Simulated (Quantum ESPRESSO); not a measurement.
# F-CC-F chair, 1 layer: a series in the share of short-range exact exchange, part 2 of 3

What law, if any, do the results for F-CC-F chair, 1 layer follow against the share of short-range exact exchange?

Quantum ESPRESSO 7.5; plane-wave DFT, PBE, SG15 norm-conserving pseudopotentials.

So far. Step 2 (Relaxing cell and ions of the reference):  The last row is no step: it is a fresh SCF in the final cell with a new plane-wave basis, -1 meV from the row before.

**3. Ground state, 0**

The self-consistent run of this member.

Level of this step: plane-wave DFT, PBE, SG15 norm-conserving pseudopotentials (Quantum ESPRESSO 7.5).

Contents of m0.scf.in:

```
&control
  prefix = 'm0.scf'
  outdir = './out'
  pseudo_dir = './pseudo'
  calculation = 'scf'
  tprnfor = .true.
/
&system
  ibrav = 0
  nat = 4
  ntyp = 2
  ecutwfc = 60
  ecutrho = 240
  occupations = 'fixed'
  nbnd = 14
/
&electrons
  conv_thr = 1e-08
  mixing_beta = 0.6
  electron_maxstep = 120
/
ATOMIC_SPECIES
  F   18.9984  F_ONCV_PBE-1.2.upf
  C   12.0110  C_ONCV_PBE-1.2.upf
CELL_PARAMETERS angstrom
  2.60544620000000 0.00000000000000 0.00000000000000
  -1.30272310000000 2.25638259700000 0.00000000000000
  0.00000000000000 0.00000000000000 18.16666666700000
ATOMIC_POSITIONS crystal
  F   0.666666666700 0.333333333300 0.410582410800
  C   0.666666666700 0.333333333300 0.486538502600
  C   0.333333333300 0.666666666700 0.513461497400
  F   0.333333333300 0.666666666700 0.589417589200
K_POINTS automatic
  9 9 1 0 0 0
```

On the command line:

```bash
> OMP_NUM_THREADS=1 mpirun -n 4 pw.x -nk 4 -in m0.scf.in > m0.scf.out
```

The log of the run:

```text
[banner, memory and clock lines left out]
Program PWSCF v.7.5 starts
[citation notice left out]

[...]
Message from routine setup:
[...]
bravais-lattice index     =            0
     lattice parameter (alat)  =       4.9236  a.u.
     unit-cell volume          =     720.7202 (a.u.)^3
     number of atoms/cell      =            4
     number of atomic types    =            2
     number of electrons       =        22.00
     number of Kohn-Sham states=           14
     kinetic-energy cutoff     =      60.0000  Ry
     charge density cutoff     =     240.0000  Ry
     scf convergence threshold =      1.0E-08
     mixing beta               =       0.6000
     number of iterations used =            8  plain     mixing
     Exchange-correlation= PBE
                           (   1   4   3   4   0   0   0)

[...]
PseudoPot. # 1 for F  read from file:
     ./pseudo/F_ONCV_PBE-1.2.upf
     Pseudo is Norm-conserving, Zval =  7.0
     Generated using ONCVPSP code by D. R. Hamann
     Using radial grid of  602 points,  4 beta functions with:
                l(1) =   0
                l(2) =   0
                l(3) =   1
                l(4) =   1

     PseudoPot. # 2 for C  read from file:
     ./pseudo/C_ONCV_PBE-1.2.upf
     Pseudo is Norm-conserving, Zval =  4.0
     Generated using ONCVPSP code by D. R. Hamann
     Using radial grid of  602 points,  4 beta functions with:
                l(1) =   0
                l(2) =   0
                l(3) =   1
                l(4) =   1

     atomic species   valence    mass     pseudopotential
     F                 7.00    18.99840     F ( 1.00)
     C                 4.00    12.01100     C ( 1.00)

     12 Sym. Ops., with inversion, found

[...]
number of k points=    12
[...]
Dense  grid:    45133 G-vectors     FFT dimensions: (  25,  25, 180)

     Initial potential from superposition of free atoms

     starting charge      21.9854, renormalised to      22.0000

     negative rho (up, down):  1.486E-04 0.000E+00
     Starting wfcs are random

     per-process dynamical memory:    32.6 Mb

     Self-consistent Calculation

     iteration #  1     ecut=    60.00 Ry     beta= 0.60
     Davidson diagonalization with overlap
     ethr =  1.00E-02,  avg # of iterations = 12.8

     Threshold (ethr) on eigenvalues was too large:
     Diagonalizing with lowered threshold

     Davidson diagonalization with overlap
     ethr =  7.40E-04,  avg # of iterations =  2.4

     negative rho (up, down):  3.698E-05 0.000E+00

     total energy              =    -118.21354980 Ry
     estimated scf accuracy    <       0.17665854 Ry

     iteration #  2     ecut=    60.00 Ry     beta= 0.60
[...]
negative rho (up, down):  1.180E-05 0.000E+00

[...]
total energy              =    -118.22846598 Ry
     estimated scf accuracy    <       0.03028228 Ry

     iteration #  3     ecut=    60.00 Ry     beta= 0.60
[...]
negative rho (up, down):  5.833E-07 0.000E+00

[...]
total energy              =    -118.23487738 Ry
     estimated scf accuracy    <       0.00725187 Ry

     iteration #  4     ecut=    60.00 Ry     beta= 0.60
[...]
total energy              =    -118.23602201 Ry
     estimated scf accuracy    <       0.00010441 Ry

     iteration #  5     ecut=    60.00 Ry     beta= 0.60
[...]
total energy              =    -118.23604733 Ry
     estimated scf accuracy    <       0.00001152 Ry

     iteration #  6     ecut=    60.00 Ry     beta= 0.60
[...]
total energy              =    -118.23604947 Ry
     estimated scf accuracy    <       0.00000017 Ry

     iteration #  7     ecut=    60.00 Ry     beta= 0.60
[...]
total energy              =    -118.23604956 Ry
     estimated scf accuracy    <       0.00000006 Ry

     iteration #  8     ecut=    60.00 Ry     beta= 0.60
[...]
End of self-consistent calculation

          k = 0.0000 0.0000 0.0000 (  5557 PWs)   bands (ev):

   -29.2119 -28.7142 -20.0734 -12.8015  -9.8207  -7.9755  -7.9755  -6.8008
    -6.8008  -3.8234  -3.8234  -0.6526   3.5488   3.5489

          k = 0.0000 0.1283 0.0000 (  5611 PWs)   bands (ev):

   -29.1059 -28.6386 -19.8838 -12.7059  -9.9134  -8.7663  -8.2358  -7.0189
    -6.8471  -4.5672  -4.0940  -0.0719   3.6211   4.0369

[...]
highest occupied, lowest unoccupied level (ev):    -3.8234   -0.6526

!    total energy              =    -118.23604958 Ry
     estimated scf accuracy    <          1.8E-09 Ry

     The total energy is the sum of the following terms:
     one-electron contribution =    -943.26430731 Ry
     hartree contribution      =     477.29486014 Ry
     xc contribution           =     -25.37829200 Ry
     ewald contribution        =     373.11168959 Ry

     convergence has been achieved in   8 iterations

     Forces acting on atoms (cartesian axes, Ry/au):

     atom    1 type  1   force =    -0.00000000    0.00000000    0.01245681
     atom    2 type  2   force =     0.00000000   -0.00000000   -0.00928982
     atom    3 type  2   force =    -0.00000000   -0.00000000    0.00928982
     atom    4 type  1   force =     0.00000000    0.00000000   -0.01245681

     Total force =     0.021976     Total SCF correction =     0.000139

[...]
```

Wall time 3.9 s (4 MPI ranks of Arm Neoverse V2, shared host); peak memory 0.28 GiB.

This step gave:

| Quantity | Value |
| --- | --- |
| free energy | -1608.6834 eV |
| valence top, on the run's zero | -3.823 eV |
| conduction bottom, on the run's zero | -0.6526 eV |
| gap by band count | 3.171 eV |

**4. Potential by pp.x, 0**

plot_num = 11 writes the bare and Hartree potential, from which vacuum levels or, in a crystal, the mean potential are read.

Contents of m0.pot.in:

```
&inputpp
  prefix = 'm0.scf'
  outdir = './out'
  filplot = 'm0.pot.dat'
  plot_num = 11
/
```

On the command line:

```bash
> OMP_NUM_THREADS=1 mpirun -n 4 pp.x -in m0.pot.in > m0.pot.out
```

The log of the run:

```text
[banner, memory and clock lines left out]
Program POST-PROC v.7.5 starts

          URL

     ./out/m0.scf.save/

     IMPORTANT: XC functional enforced from input :
     Exchange-correlation= PBE
                           (   1   4   3   4   0   0   0)
     Any further DFT definition will be discarded
     Please, verify this is what you really want

     Calling punch_plot, plot_num =  11
     Writing data to file  m0.pot.dat
     Message from routine chdens:
     namelist plot not found or invalid, exiting
```

The job ended after 0.62 s (4 MPI ranks; peak memory 0.09 GiB; 2.2 s of CPU time).

Read from the output:

* potential in the middle of the vacuum, over the valence top: 7.839 eV

Electrostatic potential energy of an electron; zero at the highest filled level of the SCF mesh. Table of potential energy, planar mean by z:

```
z (Å)  potential energy, planar mean (eV)
  0.0                                7.84
  0.5                                7.84
  1.0                                7.84
  1.5                                7.84
  2.0                                7.84
  2.5                                7.84
  3.0                                7.84
  3.5                                7.84
  4.0                                7.84
  4.5                                7.84
  5.0                                7.84
  5.5                                7.83
  6.0                                7.79
  6.5                                7.40
  7.0                                3.52
  7.5                               -7.85
  8.0                             -0.0394
  8.5                               -8.20
  9.0                               -20.3
  9.5                               -14.2
 10.0                              -0.732
 10.5                               -5.41
 11.0                              -0.739
 11.5                                6.92
 12.0                                7.74
 12.5                                7.83
 13.0                                7.84
 13.5                                7.84
 14.0                                7.84
 14.5                                7.84
 15.0                                7.84
 15.5                                7.84
 16.0                                7.84
 16.5                                7.84
 17.0                                7.84
 17.5                                7.84
 18.0                                7.84
```

**5. Ground state, 0.1**

Level of this step: plane-wave DFT, screened hybrid with 0.1 exact exchange, SG15 norm-conserving pseudopotentials (Quantum ESPRESSO 7.5). input_dft overrides the functional of the files.

m1.scf.in, as its differences from the input of step 3:

```diff
@@ -1,3 +1,3 @@
 &control
-  prefix = 'm0.scf'
+  prefix = 'm1.scf'
   outdir = './out'
@@ -15,2 +15,8 @@
   nbnd = 14
+  input_dft = 'hse'
+  exx_fraction = 0.1
+  nqx1 = 3
+  nqx2 = 3
+  nqx3 = 1
+  ecutfock = 60
 /
```

On the command line:

```bash
> OMP_NUM_THREADS=1 mpirun -n 4 pw.x -nk 4 -in m1.scf.in > m1.scf.out
```

The log of the run:

```text
[banner, memory and clock lines left out]
Program PWSCF v.7.5 starts
[...]
Message from routine setup:
[...]
number of electrons       =        22.00
     number of Kohn-Sham states=           14
     kinetic-energy cutoff     =      60.0000  Ry
     charge density cutoff     =     240.0000  Ry
[...]
number of k points=    12
[...]
Dense  grid:    45133 G-vectors     FFT dimensions: (  25,  25, 180)
[...]
negative rho (up, down):  1.486E-04 0.000E+00
     Starting wfcs are random
[...]
negative rho (up, down):  3.698E-05 0.000E+00
[...]
estimated scf accuracy    <       0.17665854 Ry
[...]
negative rho (up, down):  1.180E-05 0.000E+00
[...]
estimated scf accuracy    <       0.03028228 Ry
[...]
negative rho (up, down):  5.833E-07 0.000E+00
[...]
estimated scf accuracy    <       0.00725187 Ry
[...]
estimated scf accuracy    <       0.00010441 Ry
[...]
estimated scf accuracy    <       0.00001152 Ry
[...]
estimated scf accuracy    <       0.00000017 Ry
[...]
estimated scf accuracy    <       0.00000006 Ry
[...]
highest occupied, lowest unoccupied level (ev):    -3.8234   -0.6526
!    total energy              =    -118.23604958 Ry
     estimated scf accuracy    <          1.8E-09 Ry
     convergence has been achieved in   8 iterations
[...]
estimated scf accuracy    <       0.00051409 Ry
[...]
estimated scf accuracy    <       0.00025212 Ry
[...]
estimated scf accuracy    <       0.00000406 Ry
[...]
estimated scf accuracy    <       0.00000098 Ry
[...]
estimated scf accuracy    <       0.00000002 Ry
[...]
highest occupied, lowest unoccupied level (ev):    -4.2999   -0.4137
!    total energy              =    -118.22893863 Ry
     estimated scf accuracy    <          1.4E-09 Ry
     convergence has been achieved in   6 iterations
[...]
estimated scf accuracy    <       0.00000059 Ry
[...]
estimated scf accuracy    <       0.00000029 Ry
[...]
highest occupied, lowest unoccupied level (ev):    -4.3031   -0.4100
!    total energy              =    -118.22897083 Ry
     estimated scf accuracy    <          6.1E-09 Ry
     convergence has been achieved in   3 iterations
[...]
highest occupied, lowest unoccupied level (ev):    -4.3030   -0.4095
!    total energy              =    -118.22897092 Ry
     estimated scf accuracy    <          5.2E-09 Ry
     convergence has been achieved in   1 iterations
[...]
!!   total energy              =    -118.22897092 Ry
[...]
Total force =     0.040991     Total SCF correction =     0.000241
[...]
```

It took 15 s on 4 MPI ranks; peak memory 1.6 GiB; 61 s of CPU time.

Read from the output:

```
free energy                          : -1608.5871 eV
valence top, on the run's zero       : -4.303 eV
conduction bottom, on the run's zero : -0.4095 eV
gap by band count                    : 3.893 eV
```

**6. SCF with pw.x, 0.3**

Level of this step: plane-wave DFT, screened hybrid with 0.3 exact exchange, SG15 norm-conserving pseudopotentials (Quantum ESPRESSO 7.5). input_dft overrides the functional of the files.

m5.scf.in, as its differences from the input of step 5:

```diff
@@ -1,3 +1,3 @@
 &control
-  prefix = 'm1.scf'
+  prefix = 'm5.scf'
   outdir = './out'
@@ -16,3 +16,3 @@
   input_dft = 'hse'
-  exx_fraction = 0.1
+  exx_fraction = 0.3
   nqx1 = 3
```

On the command line:

```bash
> OMP_NUM_THREADS=1 mpirun -n 4 pw.x -nk 4 -in m5.scf.in > m5.scf.out
```

The log of the run:

```text
[banner, memory and clock lines left out]
Program PWSCF v.7.5 starts
[...]
Message from routine setup:
[...]
number of electrons       =        22.00
     number of Kohn-Sham states=           14
     kinetic-energy cutoff     =      60.0000  Ry
     charge density cutoff     =     240.0000  Ry
[...]
number of k points=    12
[...]
Dense  grid:    45133 G-vectors     FFT dimensions: (  25,  25, 180)
[...]
negative rho (up, down):  1.486E-04 0.000E+00
     Starting wfcs are random
[...]
negative rho (up, down):  3.698E-05 0.000E+00
[...]
estimated scf accuracy    <       0.17665854 Ry
[...]
negative rho (up, down):  1.180E-05 0.000E+00
[...]
estimated scf accuracy    <       0.03028228 Ry
[...]
negative rho (up, down):  5.833E-07 0.000E+00
[...]
estimated scf accuracy    <       0.00725187 Ry
[...]
estimated scf accuracy    <       0.00010441 Ry
[...]
estimated scf accuracy    <       0.00001152 Ry
[...]
estimated scf accuracy    <       0.00000017 Ry
[...]
estimated scf accuracy    <       0.00000006 Ry
[...]
highest occupied, lowest unoccupied level (ev):    -3.8234   -0.6526
!    total energy              =    -118.23604958 Ry
     estimated scf accuracy    <          1.8E-09 Ry
     convergence has been achieved in   8 iterations
[...]
estimated scf accuracy    <       0.00335868 Ry
[...]
estimated scf accuracy    <       0.00109000 Ry
[...]
estimated scf accuracy    <       0.00002438 Ry
[...]
estimated scf accuracy    <       0.00000219 Ry
[...]
estimated scf accuracy    <       0.00000003 Ry
[...]
highest occupied, lowest unoccupied level (ev):    -5.2267    0.0527
!    total energy              =    -118.21945805 Ry
     estimated scf accuracy    <          3.2E-09 Ry
     convergence has been achieved in   6 iterations
[...]
estimated scf accuracy    <       0.00002432 Ry
[...]
estimated scf accuracy    <       0.00000763 Ry
[...]
estimated scf accuracy    <       0.00000025 Ry
[...]
estimated scf accuracy    <       0.00000002 Ry
[...]
highest occupied, lowest unoccupied level (ev):    -5.2522    0.0813
!    total energy              =    -118.22019703 Ry
     estimated scf accuracy    <          4.2E-10 Ry
     convergence has been achieved in   5 iterations
[...]
estimated scf accuracy    <       0.00000027 Ry
[...]
estimated scf accuracy    <       0.00000007 Ry
[...]
highest occupied, lowest unoccupied level (ev):    -5.2554    0.0848
!    total energy              =    -118.22020783 Ry
     estimated scf accuracy    <          3.5E-09 Ry
     convergence has been achieved in   3 iterations
[...]
highest occupied, lowest unoccupied level (ev):    -5.2560    0.0851
!    total energy              =    -118.22020815 Ry
     estimated scf accuracy    <          3.9E-09 Ry
     convergence has been achieved in   1 iterations
[...]
highest occupied, lowest unoccupied level (ev):    -5.2558    0.0854
!    total energy              =    -118.22020816 Ry
     estimated scf accuracy    <          1.3E-09 Ry
     convergence has been achieved in   1 iterations
[...]
!!   total energy              =    -118.22020817 Ry
[...]
Total force =     0.077766     Total SCF correction =     0.000067
[...]
```

It took 21 s on 4 MPI ranks; peak memory 1.6 GiB.

Numbers from this step:

| Quantity | Value |
| --- | --- |
| free energy | -1608.4679 eV |
| valence top, on the run's zero | -5.256 eV |
| conduction bottom, on the run's zero | 0.08536 eV |
| gap by band count | 5.341 eV |

(Continued in part 3 of 3.)

[Logs are printed without paths, hosts, clocks, repeated set-up lines and the standing remarks that a program may print on its own settings, such as how far it seeks lower states.]

[Hosts, paths, dates, database ids (printed as entryN), source tags and the programs' standing remarks are cut or masked in the printed files.]

[Maps of the electrostatic potential energy from the unnamed code leave out the sawtooth potential of an applied field or a dipole correction, so their vacuum need not be flat; planar profiles and work functions include it.]
